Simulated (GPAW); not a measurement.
# Core-hole calculation of the B K edge in VCrB2 (Amm2), part 2 of 4

Aim: the near-edge shape at the B K edge of VCrB2 (Amm2), and what the core hole does to it.

GPAW 26.7.0; X-ray absorption from dipole matrix elements to empty bands, plane-wave PAW LDA.

So far. Step 2 (Ground state of the crystal): The mesh shows no gap, so the system is treated as a metal and the core electron is put at the Fermi level (neutral cell). Step 3 (Spectrum without a core hole, B atom 3): Main maxima below 24 eV (height): 2.1 eV (0.61), 4.0 eV (0.99), 6.5 eV (1.41), 11.8 eV (1.55), 14.9 eV (1.14) and 18.2 eV (1.05). A K edge sees empty p states on the absorber.

## Step 4: Spectrum without a core hole, B atom 4

This cheap baseline ignores the attraction of the hole: it shows the absorber's empty states as they are in the ground state. The data set with a hole of occupation 0 only carries the core orbital.

The absorber has 2 B at 1.77 Å, 4 V at 2.19 Å, 2 Cr at 2.22 Å and 1 Cr at 2.30 Å (9-fold, site symmetry mm2).

xas.py

```python
import numpy as np
from ase import Atoms
from ase.parallel import parprint, paropen
from gpaw import GPAW, PW, FermiDirac, Mixer, MixerDif, setup_paths
from gpaw.test import gen
setup_paths.insert(0, '.')
gen('B', name='nch1s', xcname='LDA', corehole=(1, 0, 0), write_xml=True)
from gpaw.mpi import world
world.barrier()

atoms = Atoms('CrVB2',
    cell=[[2.92808635, 0, 0],
     [0, 1.48648901, 3.94872825],
     [0, -1.48648901, 3.94872825]],
    scaled_positions=[[0, 0.85369861, 0.85369861],
     [0.5, 0.14780942, 0.14780942],
     [0.5, 0.43574125, 0.43574125],
     [0, 0.56275173, 0.56275173]],
    magmoms=[3.0, 2.0, 0.0, 0.0],
    pbc=True)
atoms.calc = calc = GPAW(legacy_gpaw=True, mode=PW(430, force_complex_dtype=True), xc='LDA', setups={3: 'nch1s'},
    kpts={'size': (12, 12, 12), 'gamma': True}, occupations=FermiDirac(0.1),
    charge=0, mixer=MixerDif(0.05, 8, 50), maxiter=150,
    convergence={'density': 0.0001, 'eigenstates': 1e-6}, txt='scf.txt')
energy = atoms.get_potential_energy() + calc.get_reference_energy()
ef = calc.get_fermi_level()
out = dict(energy=energy, fermi=ef, forces=atoms.get_forces().tolist(), magmoms=atoms.get_magnetic_moments().tolist())
parprint(f'all-electron energy {energy:.4f} eV, Fermi level {ef:.4f} eV')
ev = np.array([[calc.get_eigenvalues(k, s) for k in range(len(calc.get_ibz_k_points()))] for s in range(calc.get_number_of_spins())])
out['homo'], out['lumo'], out['counts'] = ev[ev < ef].max(), ev[ev > ef].min(), sorted(set((ev < ef).sum((0, 2)).tolist()))
out['filled'] = (ev[:, 0] < ef).sum(1).tolist()

from ase.units import Ha
from gpaw.xas import dipole_matrix_elements
nb = int(calc.get_number_of_electrons() / 2) + 34
top = nb
nscf = calc.fixed_density(kpts={'size': (7, 7, 7), 'gamma': True},
    convergence={'eigenstates': 1.0}, txt='nscf.txt')
nscf.diagonalize_full_hamiltonian(nbands=nb)
cell = atoms.cell.array
ops = [cell.T @ U.T @ np.linalg.inv(cell.T) for U in nscf.wfs.kd.symmetry.op_scc]
E = np.arange(-25, 34, 0.1)
fwhm = np.interp(E, [4, 25], [0.9, 3.5])
Y, X, zero, highest = 0, 0, 1e9, 1e9
for spin in range(nscf.get_number_of_spins()):
    wfs = nscf.wfs
    mine = wfs.bd.get_slice()  # this rank's bands
    A = dipole_matrix_elements(wfs.setups[3])
    eps = np.zeros((wfs.kd.nibzkpts, nb))
    d = np.zeros((3, A.shape[1], wfs.kd.nibzkpts, nb), complex)
    for kpt in wfs.kpt_u:
        if kpt.s == spin and 3 in kpt.P_ani:
            eps[kpt.k, mine] = kpt.eps_n * Ha
            d[:, :, kpt.k, mine] = (kpt.weight * wfs.nspins / 2) ** 0.5 * np.inner(A, kpt.P_ani[3])
    world.sum(eps)
    world.sum(d)
    T = np.einsum('amkn,bmkn->abkn', d, d.conj()).real
    T = sum(np.einsum('ai,ijkn,bj->abkn', R, T, R) for R in ops) / len(ops)
    empty = eps > ef
    zero, highest = min(zero, eps[empty].min()), min(highest, eps[:, top - 1].min())
    lines = [(eps, T, empty)] if spin == 0 else lines + [(eps, T, empty)]
for eps, T, empty in lines:
    f = np.einsum('aakn->akn', T).reshape(3, -1)
    x = eps.ravel() - zero
    w = np.interp(x, E, fwhm) / 2.35482
    g = np.exp(-0.5 * ((E[:, None] - x) / w) ** 2) / (w * (2 * np.pi) ** 0.5)
    Y = Y + (f * empty.ravel()) @ g.T
    X = X + (f * ~empty.ravel()) @ g.T
out.update(E=E.round(2).tolist(), xas=Y.tolist(), xes=X.tolist(), zero=zero, valid=highest - zero, nk=len(eps), nb=nb)
for i in range(0, len(E), 10):
    parprint(f'{E[i]:7.2f}', *(f'{v:10.3e}' for v in Y[:, i]))
import json
with paropen('out.json', 'w') as f:
    json.dump(out, f)
```

Launch:

```sh
OMP_NUM_THREADS=1 mpirun -n 4 gpaw python xas.py
```

Numbers of over 12 decimals in the logs are rounded to 6 here.

The program printed:

```text
Input parameters:
  convergence: {density: 0.0001,
                eigenstates: 1e-06}
  kpts: {gamma: True,
         size: (12, 12, 12)}
  maxiter: 150
  mixer: {backend: pulay,
          beta: 0.05,
          method: difference,
          nmaxold: 8,
          weight: 50}
  mode: {ecut: 430.0,
         force_complex_dtype: True,
         name: pw}
  occupations: {fixmagmom: False,
                name: fermi-dirac,
[...]
2s:      -0.344821    -0.345234
2p:      -0.136481    -0.136840
*d:                    0.041809
*f:                    0.072211
-------------------------------
all-electron energy -55657.4171 eV, Fermi level 11.6460 eV
 -25.00 1.397e-251 1.146e-251 1.670e-251
 -24.00 8.045e-242 6.710e-242 9.628e-242
 -23.00 2.952e-232 2.505e-232 3.542e-232
 -22.00 6.907e-223 5.967e-223 8.319e-223
[...]
32.00  6.861e-04  7.288e-04  7.132e-04
  33.00  6.372e-04  7.028e-04  6.615e-04
[key lines of the parts left out:]
Converged after 30 iterations.
Dipole moment: (0.000000, 0.000000, 0.245362) |e|*Ang
Free energy:    -37.939479
Fermi level: 11.64596
```

Elapsed: 2.1 min, on 4 MPI ranks of Intel Xeon Platinum 8375C at 2.90GHz (Ice Lake), shared host; peak memory 0.37 GiB; 8.5 min of CPU time.

The B K spectrum, B atom 4, no core hole (energy from the lowest empty level; intensity scaled to a mean of 1 over the first 20 eV; polarised curves are means over the symmetry-equivalent atoms):

```
E (eV)  isotropic  ε ∥ x  ε ∥ y  ε ∥ z
  -2.0       0.00   0.00   0.00   0.00
  -1.5       0.00   0.00   0.00   0.00
  -1.0       0.00   0.00   0.00   0.00
  -0.5       0.05   0.08   0.06   0.01
   0.0       0.21   0.34   0.24   0.06
   0.5       0.32   0.42   0.40   0.14
   1.0       0.33   0.35   0.42   0.21
   1.5       0.41   0.47   0.36   0.40
   2.0       0.61   0.74   0.40   0.70
   2.5       0.60   0.78   0.34   0.68
   3.0       0.61   0.88   0.40   0.56
   3.5       0.78   1.01   0.61   0.71
   4.0       0.91   0.85   0.70   1.18
   4.5       0.89   0.41   0.72   1.54
   5.0       0.92   0.21   0.93   1.63
   5.5       0.98   0.14   1.43   1.36
   6.0       1.26   0.09   2.67   1.03
   6.5       1.55   0.10   3.82   0.72
   7.0       1.35   0.22   3.42   0.40
   7.5       0.95   0.55   2.03   0.28
   8.0       0.82   1.00   1.01   0.46
   8.5       0.89   1.34   0.55   0.79
   9.0       1.00   1.46   0.40   1.15
   9.5       1.10   1.48   0.33   1.48
  10.0       1.16   1.42   0.31   1.76
  10.5       1.22   1.36   0.34   1.97
  11.0       1.32   1.47   0.44   2.06
  11.5       1.44   1.73   0.57   2.01
  12.0       1.46   1.89   0.68   1.79
  12.5       1.35   1.82   0.77   1.46
  13.0       1.21   1.63   0.83   1.16
  13.5       1.13   1.50   0.91   0.98
  14.0       1.13   1.47   1.00   0.92
  14.5       1.16   1.47   1.10   0.91
  15.0       1.16   1.43   1.16   0.89
  15.5       1.11   1.31   1.15   0.88
  16.0       1.05   1.17   1.08   0.91
  16.5       1.02   1.05   1.03   0.98
  17.0       1.02   1.00   1.02   1.04
  17.5       1.03   0.99   1.05   1.06
  18.0       1.04   1.01   1.09   1.02
  18.5       1.03   1.02   1.13   0.93
  19.0       1.00   1.02   1.15   0.84
  19.5       0.98   1.04   1.15   0.76
  20.0       0.96   1.06   1.12   0.70
  20.5       0.93   1.08   1.04   0.66
  21.0       0.87   1.08   0.90   0.63
  21.5       0.79   1.02   0.74   0.60
  22.0       0.70   0.93   0.57   0.59
  22.5       0.62   0.82   0.45   0.58
  23.0       0.56   0.71   0.38   0.59
  23.5       0.54   0.62   0.37   0.62
  24.0       0.53   0.55   0.40   0.64
  24.5       0.54   0.51   0.45   0.67
  25.0       0.56   0.48   0.50   0.69
  25.5       0.57   0.46   0.55   0.71
  26.0       0.58   0.45   0.58   0.72
  26.5       0.60   0.45   0.61   0.73
  27.0       0.61   0.47   0.62   0.76
  27.5       0.63   0.49   0.63   0.78
  28.0       0.65   0.52   0.63   0.81
  28.5       0.67   0.54   0.64   0.83
  29.0       0.68   0.56   0.64   0.83
  29.5       0.68   0.58   0.65   0.82
  30.0       0.68   0.59   0.65   0.79
  30.5       0.67   0.61   0.65   0.75
  31.0       0.66   0.62   0.66   0.71
  31.5       0.65   0.62   0.66   0.67
  32.0       0.63   0.61   0.65   0.64
```

Main maxima below 24 eV (height): 2.2 eV (0.63), 6.6 eV (1.55), 11.8 eV (1.46) and 14.8 eV (1.16). 

The same matrix elements for filled bands give the B K emission of B atom 4 (ground-state approximation; energy from the lowest empty level, largest value 1):

```
E (eV)  emission
-24.00      0.00
-23.25      0.00
-22.50      0.00
-21.75      0.00
-21.00      0.00
-20.25      0.00
-19.50      0.00
-18.75      0.00
-18.00      0.00
-17.25      0.00
-16.50      0.00
-15.75      0.00
-15.00      0.00
-14.25      0.00
-13.50      0.00
-12.75      0.00
-12.00      0.02
-11.25      0.05
-10.50      0.07
 -9.75      0.08
 -9.00      0.07
 -8.25      0.14
 -7.50      0.12
 -6.75      0.30
 -6.00      0.25
 -5.25      0.47
 -4.50      0.77
 -3.75      0.90
 -3.00      0.88
 -2.25      0.38
 -1.50      0.15
 -0.75      0.09
  0.00      0.06
  0.75      0.00
  1.50      0.00
  2.25      0.00
  3.00      0.00
```

Emission maxima: -6.6 eV (0.31) and -3.4 eV (1.00).

## Step 5: Reference energy of the supercell

The photon energy needs a difference of total energies, so the cell and mesh of the coming hole run are first run without a hole.

scf.py

```python
import numpy as np
from ase import Atoms
from ase.parallel import parprint, paropen
from gpaw import GPAW, PW, FermiDirac, Mixer, MixerDif, setup_paths
from gpaw.test import gen
setup_paths.insert(0, '.')
gen('B', name='nch1s', xcname='LDA', corehole=(1, 0, 0), write_xml=True)
from gpaw.mpi import world
world.barrier()

atoms = Atoms('Cr4V4B8',
    cell=[[2.92808635, -1.48648901, 3.94872825],
     [-2.92808635, 1.48648901, 3.94872825],
     [0, -5.94595604, 0]],
    scaled_positions=[[0.85369861, 0.85369861, 0],
     [0.35369861, 0.35369861, 0.25],
     [0.85369861, 0.85369861, 0.5],
     [0.35369861, 0.35369861, 0.75],
     [0.39780942, 0.89780942, 0.875],
     [0.89780942, 0.39780942, 0.125],
     [0.39780942, 0.89780942, 0.375],
     [0.89780942, 0.39780942, 0.625],
     [0.68574125, 0.18574125, 0.875],
     [0.18574125, 0.68574125, 0.125],
     [0.68574125, 0.18574125, 0.375],
     [0.18574125, 0.68574125, 0.625],
     [0.56275173, 0.56275173, 0],
     [0.06275173, 0.06275173, 0.25],
     [0.56275173, 0.56275173, 0.5],
     [0.06275173, 0.06275173, 0.75]],
    magmoms=[3.0, 3.0, 3.0, 3.0, 2.0, 2.0, 2.0, 2.0, 0.0, 0.0, 0.0, 0.0, 0.0, 0.0, 0.0, 0.0],
    pbc=True)
atoms.calc = calc = GPAW(legacy_gpaw=True, mode=PW(430, force_complex_dtype=True), xc='LDA', setups={8: 'nch1s'},
    kpts={'size': (4, 4, 3), 'gamma': True}, occupations=FermiDirac(0.1),
    charge=0, mixer=MixerDif(0.05, 8, 50), maxiter=150,
    convergence={'density': 0.0001, 'eigenstates': 1e-6}, txt='scf.txt')
energy = atoms.get_potential_energy() + calc.get_reference_energy()
ef = calc.get_fermi_level()
out = dict(energy=energy, fermi=ef, forces=atoms.get_forces().tolist(), magmoms=atoms.get_magnetic_moments().tolist())
parprint(f'all-electron energy {energy:.4f} eV, Fermi level {ef:.4f} eV')
ev = np.array([[calc.get_eigenvalues(k, s) for k in range(len(calc.get_ibz_k_points()))] for s in range(calc.get_number_of_spins())])
out['homo'], out['lumo'], out['counts'] = ev[ev < ef].max(), ev[ev > ef].min(), sorted(set((ev < ef).sum((0, 2)).tolist()))
out['filled'] = (ev[:, 0] < ef).sum(1).tolist()
import json
with paropen('out.json', 'w') as f:
    json.dump(out, f)
```

Launch:

```sh
OMP_NUM_THREADS=1 mpirun -n 4 gpaw python scf.py
```

The program printed:

```text
Input parameters:
  convergence: {density: 0.0001,
                eigenstates: 1e-06}
  kpts: {gamma: True,
         size: (4, 4, 3)}
  maxiter: 150
  mixer: {backend: pulay,
          beta: 0.05,
          method: difference,
          nmaxold: 8,
          weight: 50}
  mode: {ecut: 430.0,
         force_complex_dtype: True,
         name: pw}
  occupations: {fixmagmom: False,
                name: fermi-dirac,
[...]
2s(2) :    -0.344821     1.005361
*s    :     0.655179
2p(1) :    -0.136481     0.982498
*p    :     0.863519
*d    :     0.000000
--------------------------------

Diagonalizing with gridspacing h=0.050

state   all-electron     PAW
-------------------------------
2s:      -0.344821    -0.345234
2p:      -0.136481    -0.136840
*d:                    0.041809
*f:                    0.072211
-------------------------------
all-electron energy -222629.6498 eV, Fermi level 11.6462 eV
[key lines of the parts left out:]
Converged after 38 iterations.
Dipole moment: (-0.000000, -0.000000, 10.742989) |e|*Ang
Free energy:   -151.744904
Fermi level: 11.64624
```

Wall time 2.3 min (4 MPI ranks); peak memory 0.44 GiB.

Reference energy: -222629.650 eV with the cores included.

(Continued in part 3 of 4.)

[Banner, clock and machine lines of the logs are left out without a mark of their own.]

[Logs are printed without paths, hosts, clocks, repeated set-up lines and the standing remarks that a program may print on its own settings, such as how far it seeks lower states.]

[Hosts, paths, dates, database ids (printed as entryN), source tags and the programs' standing remarks are cut or masked in the printed files.]

[Lists of maxima count a maximum above −3 eV only where it reaches 4 % of the highest in the window and stands out from its surroundings by 2 % of it (1.5 % where it reaches 55 %); shoulders and weaker maxima are passed over, and of the rest the first, up to two pre-edge ones and the few strongest are named.]
